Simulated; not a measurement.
**Simulated STM of Mo(110)-(rectangular two-atom cell)-Sb, longbridge site**

Aim: Tersoff-Hamann images and vacuum spectra of Mo(110)-(rectangular two-atom cell)-Sb, longbridge site.

Calculated with an electronic-structure code; plane-wave DFT, PBE, built-in PAW, in the first sound run; inputs show where later runs differ.

This is a report of a sequence of runs, with most program output left out.

### Step 1. The structure

The cell holds 9 atoms: 8 Mo and 1 Sb. Cell: a = 4.455 Å, b = 3.150 Å, c = 26.221 Å, α = 90.0°, β = 90.0°, γ = 90.0°. Vacuum lies along c.

### Step 2. Relaxing the slab

The structure is relaxed first, because levels and dipoles at a surface follow the positions of the outer atoms.

input.yaml reads:

```yaml
crystal:
  lattice:
    - [4.4547727215, 0.0, 0.0]
    - [0.0, 3.15, 0.0]
    - [0.0, 0.0, 26.2213855392]
  atoms:
    - { symbol: Mo, position: [0.0, 0.0, 0.3241628856] }
    - { symbol: Mo, position: [0.5, 0.5, 0.3241628856] }
    - { symbol: Mo, position: [0.0, 0.5, 0.4091082962] }
    - { symbol: Mo, position: [0.5, 0.0, 0.4091082962] }
    - { symbol: Mo, position: [0.0, 0.0, 0.4940537067] }
    - { symbol: Mo, position: [0.5, 0.5, 0.4940537067] }
    - { symbol: Mo, position: [0.0, 0.5, 0.5789991173] }
    - { symbol: Mo, position: [0.5, 0.0, 0.5789991173] }
    - { symbol: Sb, position: [0.0, 0.0, 0.6758371144] }
kpoints:
  mp_grid: { grid: [6, 9, 1] }
hamiltonian:
  xc: pbe
scf:
  occupations: { method: fermi_dirac, width: 0.1 }
  convergence: { dr2_threshold: 1.0e-08 }
efield:
  axis: 3
  dipole_correction: true
  ramp_position: 0.97
  ramp_width: 0.06
relax:
  f_tol: 0.015
  max_steps: 90
  constraints: [{ sites: [0, 1, 2, 3] }]
output:
  write_potential: true
  write_density: true
  volumetric_format: npy
```

Run with:

```bash
$ dft run input.yaml --threads 4 --pin off --max-ram 6144MiB --backend cpu --events-out ev --progress --plain --runs-dir out
```

Elapsed: 62 s, on 4 threads of Intel Xeon Platinum 8375C at 2.90GHz (Ice Lake), shared host; peak memory 1.2 GiB.

Step by step:

```csv
step,energy less that of the first step (eV),largest force component (eV/Å)
1,0.0000,1.7065
2,-0.2806,0.3995
3,-0.3074,0.2273
4,-0.3130,0.0436
5,-0.3133,0.0116
```

Forces are held to the 4 operations that the run works with; a distortion that breaks them can't arise in this run.

The atoms that moved most (Å):

```csv
atom,dx,dy,dz,length
Sb9,0.000,0.000,-0.310,0.310
Mo7,0.000,0.000,-0.060,0.060
Mo8,0.000,0.000,0.057,0.057
Mo6,0.000,0.000,0.034,0.034
Mo5,0.000,0.000,-0.012,0.012
```

The relaxed structure:

```cif
data_structure
_symmetry_space_group_name_H-M 'P 1'
_symmetry_Int_Tables_number 1
_cell_length_a 4.4548
_cell_length_b 3.1500
_cell_length_c 26.2214
_cell_angle_alpha 90.000
_cell_angle_beta 90.000
_cell_angle_gamma 90.000
_cell_volume 367.95
loop_
_atom_site_label
_atom_site_type_symbol
_atom_site_fract_x
_atom_site_fract_y
_atom_site_fract_z
_atom_site_occupancy
Mo1 Mo 0.00000 0.00000 0.32416 1
Mo2 Mo 0.50000 0.50000 0.32416 1
Mo3 Mo 0.00000 0.50000 0.40911 1
Mo4 Mo 0.50000 0.00000 0.40911 1
Mo5 Mo 0.00000 0.00000 0.49361 1
Mo6 Mo 0.50000 0.50000 0.49536 1
Mo7 Mo 0.00000 0.50000 0.57672 1
Mo8 Mo 0.50000 0.00000 0.58117 1
Sb9 Sb 0.00000 0.00000 0.66402 1
```

This step gave:

- energy at zero smearing: -46129.3769 eV
- work function, upper face: 4.699 eV
- dipole along the normal: -0.001135 e·Å

The relaxation took 5 steps and lowered the energy by 0.31 eV; the largest force on the free atoms ends at 0.012 eV/Å.

The work function of the upper face is 4.70 eV.

### Step 3. Band densities for the images

This step: plane-wave DFT, PBE, built-in PAW; Tersoff-Hamann images.

In the Tersoff-Hamann model the current follows the density of the states between the Fermi level and the bias, at the tip's place. That density is a faint tail, so the mesh is dense, empty bands are added and converged tightly, and narrow windows give the spectrum.

input.yaml reads:

```yaml
crystal:
  lattice:
    - [4.4547727215, 0.0, 0.0]
    - [0.0, 3.15, 0.0]
    - [0.0, 0.0, 26.2213855392]
  atoms:
    - { symbol: Mo, position: [0.0, 0.0, 0.3241628856] }
    - { symbol: Mo, position: [0.5, 0.5, 0.3241628856] }
    - { symbol: Mo, position: [0.0, 0.5, 0.4091082962] }
    - { symbol: Mo, position: [0.5, 0.0, 0.4091082962] }
    - { symbol: Mo, position: [0.0, 0.0, 0.4936090602] }
    - { symbol: Mo, position: [0.5, 0.5, 0.4953563208] }
    - { symbol: Mo, position: [0.0, 0.5, 0.5767211046] }
    - { symbol: Mo, position: [0.5, 0.0, 0.5811731619] }
    - { symbol: Sb, position: [0.0, 0.0, 0.6640223354] }
kpoints:
  mp_grid: { grid: [14, 20, 1] }
hamiltonian:
  xc: pbe
scf:
  occupations: { method: fermi_dirac, width: 0.05 }
  convergence: { dr2_threshold: 1.0e-09 }
  n_extra_bands: 20
efield:
  axis: 3
  dipole_correction: true
  ramp_position: 0.97
  ramp_width: 0.06
output:
  band_densities:
    - { e_range: [-0.2, 0] }
    - { e_range: [-0.7, 0] }
    - { e_range: [-1.5, 0] }
    - { e_range: [0, 0.2] }
    - { e_range: [0, 0.7] }
    - { e_range: [0, 1.5] }
    - { e_range: [-2.0, -1.8] }
    - { e_range: [-1.8, -1.6] }
    - { e_range: [-1.6, -1.4] }
    - { e_range: [-1.4, -1.2] }
    - { e_range: [-1.2, -1.0] }
    - { e_range: [-1.0, -0.8] }
    - { e_range: [-0.8, -0.6] }
    - { e_range: [-0.6, -0.4] }
    - { e_range: [-0.4, -0.2] }
    - { e_range: [0.2, 0.4] }
    - { e_range: [0.4, 0.6] }
    - { e_range: [0.6, 0.8] }
    - { e_range: [0.8, 1.0] }
    - { e_range: [1.0, 1.2] }
    - { e_range: [1.2, 1.4] }
    - { e_range: [1.4, 1.6] }
    - { e_range: [1.6, 1.8] }
    - { e_range: [1.8, 2.0] }
  band_residual_tolerance: 0.0001
  dos: { projected: true, e_range: [-5, 4] }
  write_potential: true
  write_density: true
  volumetric_format: npy
```

The job ended after 1.9 min (4 threads; peak memory 2.9 GiB).

This step gave:

```yaml
energy_at_zero_smearing: -46129.4011 eV
work_function_upper_face: 4.698 eV
work_function_lower_face: 4.633 eV
dipole_along_the_normal: -0.005055 e·Å
decay_constant_at_minus_0p2_v: 1.281 Å⁻¹
decay_constant_at_minus_0p7_v: 1.269 Å⁻¹
decay_constant_at_minus_1p5_v: 1.289 Å⁻¹
decay_constant_at_plus_0p2_v: 1.199 Å⁻¹
decay_constant_at_plus_0p7_v: 1.153 Å⁻¹
decay_constant_at_plus_1p5_v: 1.098 Å⁻¹
step_between_the_vacuum_levels: 0.06519 eV
```

Tip height over the top atom over a1 and a2. Constant current at the density 2.071e-05 e/Å^3, sample bias +0.7 V.

Values in Å, 12 rows by 16 columns, each cell a mean:
```
3.66 3.65 3.62 3.57 3.51 3.45 3.38 3.34 3.33 3.36 3.41 3.48 3.54 3.59 3.63 3.65
3.65 3.64 3.61 3.56 3.50 3.44 3.37 3.33 3.32 3.35 3.40 3.47 3.53 3.58 3.62 3.64
3.63 3.62 3.59 3.54 3.49 3.42 3.36 3.31 3.30 3.33 3.38 3.45 3.51 3.57 3.61 3.63
3.62 3.60 3.57 3.53 3.47 3.40 3.34 3.29 3.28 3.31 3.36 3.43 3.50 3.55 3.59 3.61
3.60 3.59 3.56 3.51 3.45 3.38 3.32 3.27 3.26 3.29 3.35 3.41 3.48 3.53 3.57 3.59
3.59 3.58 3.55 3.50 3.44 3.37 3.31 3.27 3.25 3.28 3.34 3.41 3.47 3.52 3.56 3.59
3.59 3.58 3.55 3.50 3.44 3.38 3.31 3.27 3.26 3.29 3.34 3.41 3.47 3.53 3.57 3.59
3.61 3.59 3.56 3.52 3.46 3.39 3.33 3.28 3.27 3.30 3.36 3.42 3.49 3.54 3.58 3.60
3.62 3.61 3.58 3.54 3.48 3.41 3.35 3.30 3.29 3.32 3.37 3.44 3.50 3.56 3.60 3.62
3.64 3.63 3.60 3.55 3.49 3.43 3.37 3.32 3.31 3.34 3.39 3.46 3.52 3.58 3.62 3.64
3.65 3.64 3.61 3.57 3.51 3.44 3.38 3.33 3.32 3.35 3.41 3.47 3.54 3.59 3.63 3.65
3.66 3.65 3.62 3.57 3.52 3.45 3.39 3.34 3.33 3.36 3.41 3.48 3.54 3.60 3.63 3.66
```
Columns: a1 from 0 to 0.967; rows upwards: a2 from 0 to 0.958.

Tip height over the top atom over a1 and a2. Constant current at the density 5.945e-05 e/Å^3, sample bias +1.5 V.

Ten even steps from '_' (3.26 Å) to '@' (3.65 Å):
```
@@@@@@@@@@%%####**++==--::::......::::--==++**####%%@@@@@@@@
@@@@@@@@%%%%####**++==--::::......::::--==++**####%%%%@@@@@@
@@@@@@@@%%%%##****++==--::..........::--==++****##%%%%@@@@@@
@@@@@@@@%%%%##**++++==--::..........::--==++++**##%%%%@@@@@@
@@@@@@%%%%%%##**++====--::..........::--====++**##%%%%%%@@@@
@@@@@@%%%%####**++==--::::....__....::::--==++**####%%%%@@@@
@@@@%%%%%%##****++==--::....______....::--==++****##%%%%%%@@
%%%%%%%%####****++==--::....______....::--==++****####%%%%%%
%%%%%%%%####**++++==--::..__________..::--==++++**####%%%%%%
%%%%%%%%####**++==----::..__________..::----==++**####%%%%%%
%%%%%%######**++==--::::..__________..::::--==++**######%%%%
%%%%%%####****++==--::::..__________..::::--==++****####%%%%
%%%%%%######**++==--::::..__________..::::--==++**######%%%%
%%%%%%%%####**++==----::..__________..::----==++**####%%%%%%
%%%%%%%%####**++++==--::..__________..::--==++++**####%%%%%%
%%%%%%%%####****++==--::....______....::--==++****####%%%%%%
@@@@%%%%%%##****++==--::....______....::--==++****##%%%%%%@@
@@@@@@%%%%####**++==--::::....__....::::--==++**####%%%%@@@@
@@@@@@%%%%%%##**++====--::..........::--====++**##%%%%%%@@@@
@@@@@@@@%%%%##**++++==--::..........::--==++++**##%%%%@@@@@@
@@@@@@@@%%%%##****++==--::..........::--==++****##%%%%@@@@@@
@@@@@@@@%%%%####**++==--::::......::::--==++**####%%%%@@@@@@
@@@@@@@@@@%%####**++==--::::......::::--==++**####%%@@@@@@@@
@@@@@@@@@@%%####**++==--::::......::::--==++**####%%@@@@@@@@
```
Columns: a1 from 0 to 0.967; rows upwards: a2 from 0 to 0.958.

Tip height over the top atom over a1 and a2. Constant current at the density 4.083e-06 e/Å^3, sample bias -0.2 V.

Values in Å, 12 rows by 16 columns, each cell a mean:
```
3.77 3.75 3.71 3.65 3.56 3.45 3.32 3.21 3.18 3.25 3.38 3.50 3.60 3.68 3.74 3.77
3.75 3.73 3.69 3.62 3.53 3.42 3.29 3.17 3.14 3.22 3.35 3.47 3.58 3.65 3.71 3.74
3.70 3.68 3.64 3.57 3.48 3.36 3.23 3.11 3.08 3.16 3.29 3.42 3.53 3.61 3.66 3.69
3.64 3.62 3.58 3.51 3.41 3.29 3.15 3.03 3.00 3.09 3.22 3.35 3.46 3.54 3.60 3.63
3.58 3.56 3.51 3.44 3.34 3.22 3.08 2.95 2.92 3.01 3.14 3.28 3.39 3.48 3.54 3.57
3.54 3.52 3.48 3.40 3.30 3.18 3.03 2.91 2.87 2.96 3.10 3.24 3.35 3.44 3.50 3.53
3.55 3.53 3.49 3.42 3.32 3.19 3.05 2.92 2.89 2.98 3.12 3.25 3.37 3.45 3.51 3.55
3.61 3.59 3.54 3.47 3.38 3.25 3.12 2.99 2.96 3.04 3.18 3.31 3.42 3.51 3.57 3.60
3.67 3.65 3.61 3.54 3.45 3.33 3.19 3.08 3.04 3.13 3.26 3.39 3.49 3.58 3.63 3.66
3.72 3.71 3.66 3.60 3.51 3.39 3.26 3.15 3.11 3.19 3.32 3.45 3.55 3.63 3.69 3.72
3.76 3.74 3.70 3.64 3.55 3.43 3.31 3.19 3.16 3.24 3.37 3.49 3.59 3.67 3.72 3.76
3.78 3.76 3.72 3.66 3.57 3.45 3.33 3.21 3.18 3.26 3.39 3.51 3.61 3.69 3.74 3.77
```
Columns: a1 from 0 to 0.967; rows upwards: a2 from 0 to 0.958.

Tip height over the top atom over a1 and a2. Constant current at the density 7.135e-05 e/Å^3, sample bias -1.5 V.

Ten even steps from '0' (3.06 Å) to '9' (3.74 Å):
```
999998877654432223445677889999
999998877654332223345677889999
999998876654332223345667889999
999988776554322222345567788999
999888776544322122344567788899
888887766543221112234566778888
888877665443211111234456677888
888777655432211011223455677788
777776654432110001123445667777
777766554332100000123345566777
777766554322100000122345566777
777666554322100000122345566677
777766554322100000122345566777
777766554332100000123345566777
777776654432110001123445667777
888777655432211011223455677788
888877665443211111234456677888
888887766543221112234566778888
999888776544322122344567788899
999988776554322222345567788999
999998876654332223345667889999
999998877654332223345677889999
999998877654432223445677889999
999998877654433233445677889999
```
Columns: a1 from 0 to 0.967; rows upwards: a2 from 0 to 0.958.

Density over a1 and a2. Constant height 3.5 Å over the top atom, sample bias +0.7 V.

Ten even steps from '_' (1.25 × 1e-5 e/Å³) to '@' (3.09 × 1e-5 e/Å³):
```
@@@@@@@@%%##**++==----::......__......::----==++**##%%@@@@@@
@@@@@@%%%%##**++==--::::......__......::::--==++**##%%%%@@@@
@@@@@@%%%%##**++==--::::....______....::::--==++**##%%%%@@@@
@@@@%%%%####**++==--::::....______....::::--==++**####%%%%@@
%%%%%%%%##**++++==--::....__________....::--==++++**##%%%%%%
%%%%%%####**++==----::....__________....::----==++**####%%%%
%%%%####****++==--::::....__________....::::--==++****####%%
########**++++==--::::..______________..::::--==++++**######
######****++====--::....______________....::--====++****####
####******++==----::....______________....::----==++******##
####****++++==----::....______________....::----==++++****##
####****++++==----::....______________....::----==++++****##
####****++++==----::....______________....::----==++++****##
####******++==----::....______________....::----==++******##
######****++====--::....______________....::--====++****####
########**++++==--::::..______________..::::--==++++**######
%%%%####****++==--::::....__________....::::--==++****####%%
%%%%%%####**++==----::....__________....::----==++**####%%%%
%%%%%%%%##**++++==--::....__________....::--==++++**##%%%%%%
@@@@%%%%####**++==--::::....______....::::--==++**####%%%%@@
@@@@@@%%%%##**++==--::::....______....::::--==++**##%%%%@@@@
@@@@@@%%%%##**++==--::::......__......::::--==++**##%%%%@@@@
@@@@@@@@%%##**++==----::......__......::----==++**##%%@@@@@@
@@@@@@@@%%##**++==----::..............::----==++**##%%@@@@@@
```
Columns: a1 from 0 to 0.967; rows upwards: a2 from 0 to 0.958.

The local density of states 4 A over the top atom by energy, zero at the Fermi level; values in e/(Å³ eV):

```csv
energy (eV),mean over the cell,over Sb (atom 9)
-1.90,2.4e-5,3.7e-5
-1.70,1.2e-5,1.9e-5
-1.50,1.5e-5,2.5e-5
-1.30,2.3e-5,3.6e-5
-1.10,1.1e-5,1.8e-5
-0.90,1.2e-5,2.1e-5
-0.70,1.9e-5,3.3e-5
-0.50,1.7e-5,3.1e-5
-0.30,6.4e-6,1.1e-5
-0.10,5.7e-6,1.1e-5
0.10,6.5e-6,9.4e-6
0.30,6.8e-6,9.0e-6
0.50,1.0e-5,1.4e-5
0.70,1.5e-5,2.1e-5
0.90,1.4e-5,1.8e-5
1.10,2.1e-5,2.8e-5
1.30,1.3e-5,1.9e-5
1.50,2.9e-5,2.9e-5
1.70,8.0e-5,4.9e-5
1.90,8.0e-5,8.3e-5
```

States from -1.5 to 0 eV. Planar mean of the window's density against height over the top atom:

```csv
height over the top atom (Å),planar mean of the window's density (e/Å³)
1.50,0.0102
1.75,0.00575
2.00,0.00315
2.25,0.00170
2.50,9.1e-4
2.75,4.8e-4
3.00,2.6e-4
3.25,1.4e-4
3.50,7.1e-5
3.75,3.8e-5
4.00,2.0e-5
4.25,1.0e-5
4.50,5.4e-6
4.75,2.8e-6
5.00,1.5e-6
5.25,7.8e-7
5.50,4.1e-7
5.75,2.1e-7
6.00,1.1e-7
6.25,5.9e-8
6.50,3.1e-8
6.75,1.7e-8
7.00,9.0e-9
```

Projected DOS per atom over height of the atomic layer and energy from the Fermi level. Layers: Mo2 Mo2 Mo2 Mo2 Sb from below.

Ten even steps from '0' (0.17 states/eV) to '9' (2.01 states/eV), each cell a mean:
```
12220
33332
44443
78973
87782
77671
66661
65550
73330
52120
51132
52244
83354
85674
54564
75562
78862
36641
66562
46661
26631
15510
```
Columns: height of the atomic layer (Å) from 8.5 to 17.4; rows upwards: energy from the Fermi level (eV) from -4.97 to 3.71.

Band density in the ca plane at fractional y = 0.000, with atoms of Mo and Sb within 0.2 Å of it.

Ten steps, logarithmic in the rise over the least value, from '0' (0.000 Å⁻³) to '9' (0.055 Å⁻³), each cell a mean:
```
89975333445677764444334335445421000000000000
78754333444467644444434444454321000000000000
66543444443455444455544555543210000000000000
55444566543334333467655554432100000000000000
54445677764333334788876544321100000000000000
44445777864222236899997543211000000000000000
54445777764323235899887543221000000000000000
55444577654333334578765544332100000000000000
65443455443344433456544555543210000000000000
77643344444466544455444555554310000000000000
89864333444577654444334434455321000000000000
99985433455677864444334345445421000000000000
```
Columns run along c (16.0 Å, from fractional 0.32 to 0.93 of the cell), rows up along a (4.5 Å). Atoms in or near the plane, at fractional coordinates: Mo at (0.32, 0.00), Mo at (0.41, 0.50), Mo at (0.49, 0.00), Mo at (0.58, 0.50), Sb at (0.66, 0.00).

Band density in the ca plane at fractional y = 0.000, with atoms of Mo and Sb within 0.2 Å of it.

Values in Å⁻³, 7 rows by 16 columns, each cell a mean:
```
0.12 0.03 0.01 0.01 0.05 0.03 0.01 0.01 0.02 0.02 0.03 0.00 0.00 0.00 0.00 0.00
0.03 0.01 0.01 0.01 0.02 0.02 0.02 0.02 0.03 0.03 0.01 0.00 0.00 0.00 0.00 0.00
0.03 0.02 0.05 0.03 0.01 0.01 0.06 0.08 0.03 0.01 0.00 0.00 0.00 0.00 0.00 0.00
0.02 0.03 0.07 0.04 0.01 0.01 0.12 0.13 0.04 0.01 0.00 0.00 0.00 0.00 0.00 0.00
0.03 0.02 0.03 0.02 0.01 0.01 0.03 0.05 0.03 0.02 0.01 0.00 0.00 0.00 0.00 0.00
0.05 0.01 0.01 0.01 0.02 0.02 0.02 0.02 0.02 0.03 0.02 0.00 0.00 0.00 0.00 0.00
0.13 0.04 0.01 0.02 0.05 0.04 0.01 0.01 0.01 0.03 0.03 0.00 0.00 0.00 0.00 0.00
```
Columns run along c (16.0 Å, from fractional 0.32 to 0.93 of the cell), rows up along a (4.5 Å). Atoms in or near the plane, at fractional coordinates: Mo at (0.32, 0.00), Mo at (0.41, 0.50), Mo at (0.49, 0.00), Mo at (0.58, 0.50), Sb at (0.66, 0.00).

(Continued in part 2 of 2.)

[Logs are printed without paths, hosts, clocks, repeated set-up lines and the standing remarks that a program may print on its own settings, such as how far it seeks lower states.]

[Hosts, paths, dates, database ids (printed as entryN), source tags and the programs' standing remarks are cut or masked in the printed files.]
